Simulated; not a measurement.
# Simulated STM of Rh(100)-c(2x2)-N, hollow site

Wanted: filled- and empty-state images of Rh(100)-c(2x2)-N, hollow site.

Main program and level: unnamed code; plane-wave DFT, PBE, built-in PAW, in the first sound run; inputs show where later runs differ.

## Step 1: Set-up

The cell holds 9 atoms: 8 Rh and 1 N. Its edges and angles: a = 3.800 Å, b = 3.800 Å, c = 23.753 Å, α = 90.0°, β = 90.0°, γ = 90.0°. Vacuum lies along c.

## Step 2: Relaxation

The structure is relaxed first, because levels and dipoles at a surface follow the positions of the outer atoms.

Input file input.yaml:

```yaml
crystal:
  lattice:
    - [3.8, 0.0, 0.0]
    - [0.0, 3.8, 0.0]
    - [0.0, 0.0, 23.7527943769]
  atoms:
    - { symbol: Rh, position: [0.0, 0.5, 0.3578526326] }
    - { symbol: Rh, position: [0.5, 0.0, 0.3578526326] }
    - { symbol: Rh, position: [0.0, 0.0, 0.4378432211] }
    - { symbol: Rh, position: [0.5, 0.5, 0.4378432211] }
    - { symbol: Rh, position: [0.0, 0.5, 0.5178338096] }
    - { symbol: Rh, position: [0.5, 0.0, 0.5178338096] }
    - { symbol: Rh, position: [0.0, 0.0, 0.597824398] }
    - { symbol: Rh, position: [0.5, 0.5, 0.597824398] }
    - { symbol: "N", position: [0.5, 0.0, 0.6421473674] }
kpoints:
  mp_grid: { grid: [7, 7, 1] }
hamiltonian:
  xc: pbe
scf:
  occupations: { method: fermi_dirac, width: 0.1 }
  convergence: { dr2_threshold: 1.0e-08 }
efield:
  axis: 3
  dipole_correction: true
  ramp_position: 0.97
  ramp_width: 0.06
relax:
  f_tol: 0.015
  max_steps: 90
  constraints: [{ sites: [0, 1, 2, 3] }]
output:
  write_potential: true
  write_density: true
  volumetric_format: npy
```

Launch:

```console
> dft run input.yaml --threads 4 --pin off --max-ram 6144MiB --backend cpu --events-out ev --progress --plain --runs-dir out
```

Numbers of over 12 decimals in the logs are rounded to 6 here.

Output:

```text
Engine: dft, x86_64-unknown-linux-gnu
Pseudopotentials: kind: paw
Pseudopotential: Rh, paw, valence charge 17, recommended cutoff 420 eV (normal), Rh.paw
Pseudopotential: N, paw, valence charge 5, recommended cutoff 420 eV (normal), N.paw
Functional definition: PBE
  parameter kappa = 0.804
  parameter beta = 0.066725
  exchange = pbe_x(kappa = kappa, mu = beta*pi^2/3)
  correlation = pbe_c(beta = beta)
Crystal: 9 atoms, lattice volume = 342.990 Å³
Basis set: ecut = 420 eV, 6703 PW (Γ), exchange–correlation on 54×54×320 points (8 copies of the dense FFT grid, shifted against one another)
Bands: 85, of which v1, the nominal top of the filled ones, is band 71 counted from 1 (70 counted from 0)
Symmetry: 8 space group operations
Space group: P4mm (ITA 99), of the structure as read, at distance tolerance 7.0e-5 Å
k-points: 10 of 49
Non-local potential: Rh, projectors of the file, l = 0: 3, l = 1: 2, l = 2: 2, l = 3: 1
Non-local potential: N, projectors of the file, l = 0: 2, l = 1: 2, l = 2: 1
PAW form: soft (Blöchl's): semilocal exchange-correlation on the pseudo side does not see the compensation charge
PAW one-centre angular grid: Rh, 590 points (default); XC on 64 Gauss nodes
PAW one-centre angular grid: N, 110 points (default); XC on 64 Gauss nodes
Initial density: superposition of atomic densities (neutral atoms: chi_scale 0, normalization atom), corrected by the library's trained network
Initial wavefunctions: pseudopotential atomic-orbital guess
Functional: x = pbe(κ = 0.804, μ = 0.219515), c = pbe(β = 0.066725)
SCF iter   1: F=—  HF=-51602.878382 eV  |F-HF|=—  |Δ(HF+E_count)|=         —  Δρ=7.36e-3  dr2=1.52e0  ethr=1.77e-3  p=-0.068 e·Å  D=-3.57e-2 V/Å  ΔV_dip=0.85 eV  dr2_dipole=4.83e-1  V_vac-E_F(+/−)=5.65/4.80 eV  ⟨swp⟩=7.9  Hψ=3769  notcnv=0  defer=6
efield: sawtooth ramp at fractional position 0.9700 (set: `efield.ramp_position`, or a place that a band, a saddle search or an elastic batch's reference lends), width 0.0600; the density the first Hamiltonian is built on has a dipole p = -0.068 e·Å; the dipole correction subtracts the counter field D = -3.57e-2 V/Å, which shifts the + side's vacuum level by +0.85 eV against the − side's; the planar-averaged density in the ramp window peaks in size at 1.3e-5 e/Å³
preconditioner: auto → LDOS  [metal: Δε(μ)=0.086 eV  Ē_g=5.688 eV  σ=0.100 eV  W_gap=0.21  n_scr=72 (ndim 8)  ℏωp=17.6 eV  f_vac=0.602  D(μ)=11.23/eV (n_scr^D=90)  β→1.0]
SCF iter   2: F=—  HF=-51602.856522 eV  |F-HF|=—  |Δ(HF+E_count)|=   2.19e-2  Δρ=3.64e-3  dr2=1.12e-1  ethr=1.08e-3  p=-0.087 e·Å  D=-4.61e-2 V/Å  ΔV_dip=1.09 eV  dr2_dipole=2.46e-2  V_vac-E_F(+/−)=6.13/5.03 eV  ⟨swp⟩=2.7  Hψ=1063  notcnv=0  defer=12
SCF iter   3: F=—  HF=-51602.848312 eV  |F-HF|=—  |Δ(HF+E_count)|=   8.21e-3  Δρ=1.02e-3  dr2=1.30e-2  ethr=7.97e-5  p=-0.079 e·Å  D=-4.15e-2 V/Å  ΔV_dip=0.99 eV  dr2_dipole=6.30e-4  V_vac-E_F(+/−)=5.97/4.98 eV  ⟨swp⟩=2.1  Hψ=1347  notcnv=0  defer=12
SCF iter   4: F=—  HF=-51602.847063 eV  |F-HF|=—  |Δ(HF+E_count)|=   1.25e-3  Δρ=2.68e-4  dr2=7.82e-4  ethr=9.23e-6  p=-0.079 e·Å  D=-4.17e-2 V/Å  ΔV_dip=0.99 eV  dr2_dipole=1.19e-4  V_vac-E_F(+/−)=6.00/5.01 eV  ⟨swp⟩=2.0  Hψ=1203  notcnv=0  defer=12
SCF iter   5: F=—  HF=-51602.847154 eV  |F-HF|=—  |Δ(HF+E_count)|=   9.13e-5  Δρ=8.62e-5  dr2=4.64e-5  ethr=5.55e-7  p=-0.079 e·Å  D=-4.15e-2 V/Å  ΔV_dip=0.99 eV  dr2_dipole=9.88e-8  V_vac-E_F(+/−)=6.01/5.02 eV  ⟨swp⟩=2.0  Hψ=1179  notcnv=0  defer=12
SCF iter   6: F=—  HF=-51602.847127 eV  |F-HF|=—  |Δ(HF+E_count)|=   2.73e-5  Δρ=2.47e-5  dr2=2.99e-6  ethr=3.29e-8  p=-0.078 e·Å  D=-4.14e-2 V/Å  ΔV_dip=0.98 eV  dr2_dipole=2.15e-7  V_vac-E_F(+/−)=6.01/5.03 eV  ⟨swp⟩=2.3  Hψ=1456  notcnv=0  defer=12
SCF iter   7: F=—  HF=-51602.846149 eV  |F-HF|=—  |Δ(HF+E_count)|=   9.78e-4  Δρ=1.08e-5  dr2=8.45e-7  ethr=2.12e-9  p=-0.078 e·Å  D=-4.14e-2 V/Å  ΔV_dip=0.98 eV  dr2_dipole=1.60e-8  V_vac-E_F(+/−)=6.01/5.03 eV  ⟨swp⟩=2.8  Hψ=1608  notcnv=0  defer=12
SCF iter   8: F=—  HF=-51602.846150 eV  |F-HF|=—  |Δ(HF+E_count)|=   1.39e-6  Δρ=4.13e-6  dr2=7.71e-8  ethr=6.00e-10  p=-0.078 e·Å  D=-4.14e-2 V/Å  ΔV_dip=0.98 eV  dr2_dipole=1.14e-10  V_vac-E_F(+/−)=6.01/5.03 eV  ⟨swp⟩=2.2  Hψ=1178  notcnv=0  defer=12
SCF iter   9: F=-51602.846151 eV  HF=-51602.846151 eV  |F-HF|=1.42e-7  |Δ(HF+E_count)|=   3.03e-7  Δρ=1.29e-6  dr2=8.62e-9  ethr=7.09e-12  p=-0.078 e·Å  D=-4.14e-2 V/Å  ΔV_dip=0.98 eV  dr2_dipole=2.49e-10  V_vac-E_F(+/−)=6.01/5.03 eV  ⟨swp⟩=10.8  Hψ=6585  notcnv=0
SCF 1 converged in 9 iterations: F = -51602.846151 eV  dr2 = 8.62e-9
  greatest PAW one-centre occupation: 1.000 electrons in one spin orbital (limit 2), on the Rh atom at site 4 (counted from 0), in its partial waves of l = 0
relax step   1: F+E_penalty+E_count = -51602.84615070 eV  Δ(F+E_penalty+E_count) = +0.000e0 eV  max|allowed force component| = 2.374e0 eV/Å  Δτ_max = 0.0000 Å  (9 SCF iters, accepted)
Initial density: handed on by an earlier stage of this run
Initial wavefunctions: those handed on with the density
iter 1 solved again at ethr=2.15e-4 eV; its pass at ethr=3.10e-3 eV (dr2=3.04e-1 eV) is discarded
SCF iter   1: F=—  HF=-51603.321094 eV  |F-HF|=—  |Δ(HF+E_count)|=         —  Δρ=1.14e-2  dr2=3.10e-1  ethr=2.15e-4  p=-0.078 e·Å  D=-4.14e-2 V/Å  ΔV_dip=0.98 eV  dr2_dipole=1.86e-2  V_vac-E_F(+/−)=6.01/5.03 eV  ⟨swp⟩=1.9  Hψ=3304  notcnv=0  defer=4
efield: sawtooth ramp at fractional position 0.9700 (set: `efield.ramp_position`, or a place that a band, a saddle search or an elastic batch's reference lends), width 0.0600; the density the first Hamiltonian is built on has a dipole p = -0.078 e·Å; the dipole correction subtracts the counter field D = -4.14e-2 V/Å, which shifts the + side's vacuum level by +0.98 eV against the − side's; the planar-averaged density in the ramp window peaks in size at 2.4e-6 e/Å³
preconditioner: auto → LDOS  [metal: Δε(μ)=0.091 eV  Ē_g=5.721 eV  σ=0.100 eV  W_gap=0.22  n_scr=72 (ndim 8)  ℏωp=17.6 eV  f_vac=0.599  D(μ)=11.79/eV (n_scr^D=106)  β→1.0]
SCF iter   2: F=—  HF=-51603.307285 eV  |F-HF|=—  |Δ(HF+E_count)|=   1.38e-2  Δρ=7.60e-3  dr2=1.37e-1  ethr=2.15e-4  p=-0.043 e·Å  D=-2.27e-2 V/Å  ΔV_dip=0.54 eV  dr2_dipole=5.42e-3  V_vac-E_F(+/−)=5.56/5.02 eV  ⟨swp⟩=2.9  Hψ=1786  notcnv=0  defer=5
SCF iter   3: F=—  HF=-51603.274587 eV  |F-HF|=—  |Δ(HF+E_count)|=   3.27e-2  Δρ=1.28e-3  dr2=8.92e-3  ethr=9.72e-5  p=-0.056 e·Å  D=-2.96e-2 V/Å  ΔV_dip=0.70 eV  dr2_dipole=4.34e-4  V_vac-E_F(+/−)=5.73/5.03 eV  ⟨swp⟩=2.5  Hψ=1692  notcnv=0  defer=5
[...]
SCF iter   8: F=—  HF=-51603.391009 eV  |F-HF|=—  |Δ(HF+E_count)|=   9.13e-7  Δρ=4.40e-6  dr2=1.11e-7  ethr=5.91e-10  p=-0.030 e·Å  D=-1.57e-2 V/Å  ΔV_dip=0.37 eV  dr2_dipole=2.40e-9  V_vac-E_F(+/−)=5.41/5.04 eV  ⟨swp⟩=2.0  Hψ=1192  notcnv=0  defer=17
SCF iter   9: F=—  HF=-51603.391009 eV  |F-HF|=—  |Δ(HF+E_count)|=   1.46e-7  Δρ=1.48e-6  dr2=1.56e-8  ethr=7.89e-11  p=-0.030 e·Å  D=-1.57e-2 V/Å  ΔV_dip=0.37 eV  dr2_dipole=1.83e-10  V_vac-E_F(+/−)=5.41/5.04 eV  ⟨swp⟩=2.0  Hψ=1186  notcnv=0  defer=17
SCF iter  10: F=-51603.391009 eV  HF=-51603.391009 eV  |F-HF|=1.89e-8  |Δ(HF+E_count)|=   3.19e-8  Δρ=5.80e-7  dr2=2.62e-9  ethr=7.09e-12  p=-0.030 e·Å  D=-1.57e-2 V/Å  ΔV_dip=0.37 eV  dr2_dipole=1.01e-10  V_vac-E_F(+/−)=5.41/5.04 eV  ⟨swp⟩=9.3  Hψ=5695  notcnv=0
SCF 3 converged in 10 iterations: F = -51603.391009 eV  dr2 = 2.62e-9
relax step   3: F+E_penalty+E_count = -51603.39100942 eV  Δ(F+E_penalty+E_count) = -1.187e-1 eV  max|allowed force component| = 2.071e-1 eV/Å  Δτ_max = 0.1975 Å  (10 SCF iters, accepted)
[...]
relax step   4: F+E_penalty+E_count = -51603.39343738 eV  Δ(F+E_penalty+E_count) = -2.428e-3 eV  max|allowed force component| = 2.478e-2 eV/Å  Δτ_max = 0.0152 Å  (8 SCF iters, accepted)
SCF iter   1: F=—  HF=-51603.394511 eV  |F-HF|=—  |Δ(HF+E_count)|=         —  Δρ=2.61e-4  dr2=3.08e-4  ethr=8.43e-7  p=-0.032 e·Å  D=-1.67e-2 V/Å  ΔV_dip=0.40 eV  dr2_dipole=4.92e-5  V_vac-E_F(+/−)=5.43/5.03 eV  ⟨swp⟩=2.6  Hψ=1463  notcnv=0  defer=17
efield: sawtooth ramp at fractional position 0.9700 (set: `efield.ramp_position`, or a place that a band, a saddle search or an elastic batch's reference lends), width 0.0600; the density the first Hamiltonian is built on has a dipole p = -0.032 e·Å; the dipole correction subtracts the counter field D = -1.67e-2 V/Å, which shifts the + side's vacuum level by +0.40 eV against the − side's; the planar-averaged density in the ramp window peaks in size at 1.4e-6 e/Å³
preconditioner: auto → LDOS  [metal: Δε(μ)=0.033 eV  Ē_g=5.827 eV  σ=0.100 eV  W_gap=0.08  n_scr=72 (ndim 8)  ℏωp=17.6 eV  f_vac=0.603  D(μ)=12.48/eV (n_scr^D=106)  β→1.0]
SCF iter   2: F=—  HF=-51603.394503 eV  |F-HF|=—  |Δ(HF+E_count)|=   8.28e-6  Δρ=1.47e-4  dr2=6.29e-5  ethr=2.19e-7  p=-0.032 e·Å  D=-1.69e-2 V/Å  ΔV_dip=0.40 eV  dr2_dipole=5.42e-6  V_vac-E_F(+/−)=5.43/5.03 eV  ⟨swp⟩=2.0  Hψ=1599  notcnv=0  defer=17
SCF iter   3: F=—  HF=-51603.394490 eV  |F-HF|=—  |Δ(HF+E_count)|=   1.24e-5  Δρ=6.12e-5  dr2=1.37e-5  ethr=4.46e-8  p=-0.032 e·Å  D=-1.68e-2 V/Å  ΔV_dip=0.40 eV  dr2_dipole=9.07e-9  V_vac-E_F(+/−)=5.43/5.03 eV  ⟨swp⟩=2.7  Hψ=1584  notcnv=0  defer=17
SCF iter   4: F=—  HF=-51603.394461 eV  |F-HF|=—  |Δ(HF+E_count)|=   2.91e-5  Δρ=2.38e-5  dr2=1.09e-6  ethr=9.72e-9  p=-0.032 e·Å  D=-1.68e-2 V/Å  ΔV_dip=0.40 eV  dr2_dipole=1.58e-13  V_vac-E_F(+/−)=5.43/5.03 eV  ⟨swp⟩=3.2  Hψ=1537  notcnv=0  defer=17
SCF iter   5: F=—  HF=-51603.393503 eV  |F-HF|=—  |Δ(HF+E_count)|=   9.58e-4  Δρ=7.69e-6  dr2=1.58e-7  ethr=7.72e-10  p=-0.032 e·Å  D=-1.68e-2 V/Å  ΔV_dip=0.40 eV  dr2_dipole=1.18e-8  V_vac-E_F(+/−)=5.43/5.03 eV  ⟨swp⟩=2.0  Hψ=1435  notcnv=0  defer=17
SCF iter   6: F=—  HF=-51603.393503 eV  |F-HF|=—  |Δ(HF+E_count)|=   6.65e-8  Δρ=2.07e-6  dr2=1.37e-8  ethr=1.12e-10  p=-0.032 e·Å  D=-1.68e-2 V/Å  ΔV_dip=0.40 eV  dr2_dipole=3.95e-11  V_vac-E_F(+/−)=5.43/5.03 eV  ⟨swp⟩=2.0  Hψ=1257  notcnv=0  defer=17
SCF iter   7: F=-51603.393503 eV  HF=-51603.393503 eV  |F-HF|=7.65e-9  |Δ(HF+E_count)|=   2.24e-8  Δρ=4.64e-7  dr2=1.12e-9  ethr=7.09e-12  p=-0.032 e·Å  D=-1.68e-2 V/Å  ΔV_dip=0.40 eV  dr2_dipole=5.14e-11  V_vac-E_F(+/−)=5.43/5.03 eV  ⟨swp⟩=9.4  Hψ=5904  notcnv=0
SCF 5 converged in 7 iterations: F = -51603.393503 eV  dr2 = 1.12e-9
relax step   5: F+E_penalty+E_count = -51603.39350341 eV  Δ(F+E_penalty+E_count) = -6.603e-5 eV  max|allowed force component| = 4.915e-3 eV/Å  Δτ_max = 0.0028 Å  (7 SCF iters, accepted)
NSCF: frozen V_eff on 10 k-points
the band table was solved once a step of the walk had ended and its energy, with any forces and stress, was formed, with the checks that follow a solve (4358 applications of the Hamiltonian). They found nothing against the state; the energy, forces and stress were not computed again (output.eigenvalues in the input reference)
WARN: The output density's exchange-correlation potential varies sharply where the density is thin. Do not read a vacuum level from v_tot or v_xc, or from such a field of the output density. On a cell that repeats whose density bears no net charge and no dipole along the vacuum's axis use v_es (v_loc + v_h of the components); under efield.dipole_correction with no amplitude use v_es + v_field, which holds any externa [...]
SCF converged after 7 iterations
Free energy (F): -51603.393503 eV
Harris-Foulkes:  -51603.393503 eV  (|F-HF|=7.65e-9)
Internal energy: -51602.975251 eV  (E = F + TS)
E sigma→0 (E₀):  -51603.184377 eV
Entropy (-TS):   -0.418252 eV (-46.472 meV/atom)
Fermi energy:    3.933089 eV
Dipole field:    D = -0.016812 V/Å  (p = -0.031867 e·Å, saw-weighted, corrected)
Work function:   Φ+ = 5.4325 eV   Φ− = 5.0332 eV
Levels:          The Fermi level and band energies are counted from a zero that moves with the ramp; work functions are not
--- Per-component energies (eV) ---
  E_band       = -3185.354796
  E_kinetic    = 4706.996251
  E_local      = -234552.728928  (includes V_loc(G=0)·N_el)
  E_nonlocal   = 2889.721427
  E_hartree    = 114128.753607
  E_xc         = -1828.085964
  E_vxc        = -2294.969795  (∫ρ·V_xc dr)
  E_paw        = -28824.406934  (= ΣΔE_a)
  E_vpaw       = -2191.015489  (= ΣTr[D̂ρ^β])
  E_aug_tail   = 0.007124  (compensation charges beyond the density's cutoff)
  E_efield     = 0.000268  (sawtooth field / dipole correction)
  E_vefield    = -0.871100  (∫n·V_field dr)
  E_ewald      = 91876.767898
  E_smearing   = -0.418252  (= −TS)
  E_closure    = -0.000000  (closes the sum)
  Σ components = -51603.393503   (vs F -51603.393503, Δ=0.00e0)
--- Forces (eV/Å), atoms counted from 1 ---
  atom   1  Rh     0.00000000     0.00000000     0.23540917
  atom   2  Rh     0.00000000     0.00000000     0.32059283
  atom   3  Rh    -0.00000000    -0.00000000    -0.27800769
  atom   4  Rh    -0.00000000    -0.00000000    -0.27800769
  atom   5  Rh    -0.00000000    -0.00000000    -0.00172721
  atom   6  Rh    -0.00000000    -0.00000000    -0.00491468
  atom   7  Rh    -0.00000000     0.00000000     0.00468335
  atom   8  Rh     0.00000000     0.00000000     0.00468335
  atom   9  N     -0.00000000     0.00000000    -0.00272332
  max |Σ_I F_I| component: 1.19e-5 eV/Å
--- Band table (eV; the first three rows and the last of 10) ---
  k-point 0: bands = [... 67 lower, 4.0805, 4.1514, 4.4471, 4.4471, 4.5157, 4.8301, 4.8700, 4.9981, ... 10 higher]
  k-point 1: bands = [... 67 lower, 3.9896, 4.0926, 4.1235, 4.1636, 4.4860, 4.4863, 4.4999, 4.6682, ... 10 higher]
  k-point 2: bands = [... 67 lower, 3.4506, 3.6631, 3.7755, 3.8235, 3.9587, 4.0751, 4.1946, 4.3880, ... 10 higher]
  k-point 9: bands = [... 67 lower, 3.6464, 3.6870, 3.9035, 4.0679, 4.1542, 4.2302, 4.3333, 4.8423, ... 10 higher]
--- Relaxed structure (5 steps of the walk, 5 accepted, 0 SCFs on fresh bases) ---
  F+E_penalty+E_count = -51603.39350341 eV   max|allowed force component| = 4.915e-3 eV/Å
  atoms:
    - { symbol: Rh, position: [0.0, 0.500000, 0.357853] }
    - { symbol: Rh, position: [0.500000, 0.0, 0.357853] }
    - { symbol: Rh, position: [0.0, 0.0, 0.4378432211] }
    - { symbol: Rh, position: [0.500000, 0.500000, 0.4378432211] }
    - { symbol: Rh, position: [-9.948112882816167e-19, 0.500000, 0.517015] }
    - { symbol: Rh, position: [0.500000, 0, 0.517501] }
    - { symbol: Rh, position: [6.7376159647045205e-18, 0, 0.603372] }
    - { symbol: Rh, position: [0.500000, 0.500000, 0.603372] }
    - { symbol: N, position: [0.500000, 0, 0.632442] }
```

Wall time 25 s (4 threads of Intel Xeon Platinum 8488C (Sapphire Rapids), shared host); peak memory 1 GiB; 92 s of CPU time.

This run has no spin polarisation although its electron count is odd.

The steps of the relaxation:

```csv
step,energy less that of the first step (eV),largest force component (eV/Å)
1,0.0000,2.3741
2,-0.4262,1.3400
3,-0.5449,0.2071
4,-0.5473,0.0248
5,-0.5474,0.0049
```

The run keeps the 8 symmetry operations that it works with, so distortions that break them were not tested.

The atoms that moved most (Å):

```csv
atom,dx,dy,dz,length
N9,0.000,0.000,-0.231,0.231
Rh7,0.000,0.000,0.132,0.132
Rh8,0.000,0.000,0.132,0.132
Rh5,0.000,0.000,-0.019,0.019
Rh6,0.000,0.000,-0.008,0.008
```

Numbers from this step:

* energy at zero smearing: -51603.1844 eV
* work function, upper face: 5.433 eV
* work function, lower face: 5.033 eV
* dipole along the normal: -0.03187 e·Å
* step between the vacuum levels: 0.3993 eV

The relaxation took 5 steps and lowered the energy by 0.55 eV; the largest force on the free atoms ends at 0.0049 eV/Å.

The work function of the upper face is 5.43 eV.

[end of part 1 of 3]

[Logs are printed without paths, hosts, clocks, repeated set-up lines and the standing remarks that a program may print on its own settings, such as how far it seeks lower states.]

[Hosts, paths, dates, database ids (printed as entryN), source tags and the programs' standing remarks are cut or masked in the printed files.]
